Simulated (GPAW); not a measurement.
# Calculated records

**Work function of 1T-TaSeTe monolayer at several levels**

The cell holds 3 atoms: 1 Te, 1 Ta and 1 Se. Its edges and angles: a = 3.594 Å, b = 3.594 Å, c = 21.481 Å, α = 90.0°, β = 90.0°, γ = 120.0°. Vacuum lies along c.

```yaml
method: GPAW, PAW setups; slab in vacuum (and 2 further levels or steps)
program: GPAW 26.7.0
settings_of_one_run: mode pw, cutoff 400 eV, PBE, k mesh (9, 9), fermi-dirac smearing, smearing width 0.05 eV, nbands 160, dipole on, probe 6.8 Å, vac 9 Å
cost: 9 runs, 7.5 min in all on 1 thread of INTEL XEON PLATINUM 8581C at 2.30GHz (Emerald Rapids), shared host (the runs of this entry)
notes: The relaxation of atoms and cell ran in a fully periodic cell without the dipole layer, so the atoms of this polar layer felt a small spurious field. The cell holds an odd number of electrons, so without spin polarisation it must come out metallic and without a moment, whatever its true state. The layer’s cell and atoms come from the relaxation; spin-orbit coupling and temperature are left out.
work_function_upper_and_lower_face: 4.697 and 4.289 eV
dipole_along_the_normal: -0.0255 e Å
```

With plane waves and PBE the work function is 4.70 eV on the upper face and 4.29 eV on the lower. The two faces differ by 0.41 eV, the step that the slab's dipole makes (e p/(ε0 A) gives 0.41 eV), so the dipole layer is needed.

[Logs are printed without paths, hosts, clocks, repeated set-up lines and the standing remarks that a program may print on its own settings, such as how far it seeks lower states.]

[Hosts, paths, dates, database ids (printed as entryN), source tags and the programs' standing remarks are cut or masked in the printed files.]
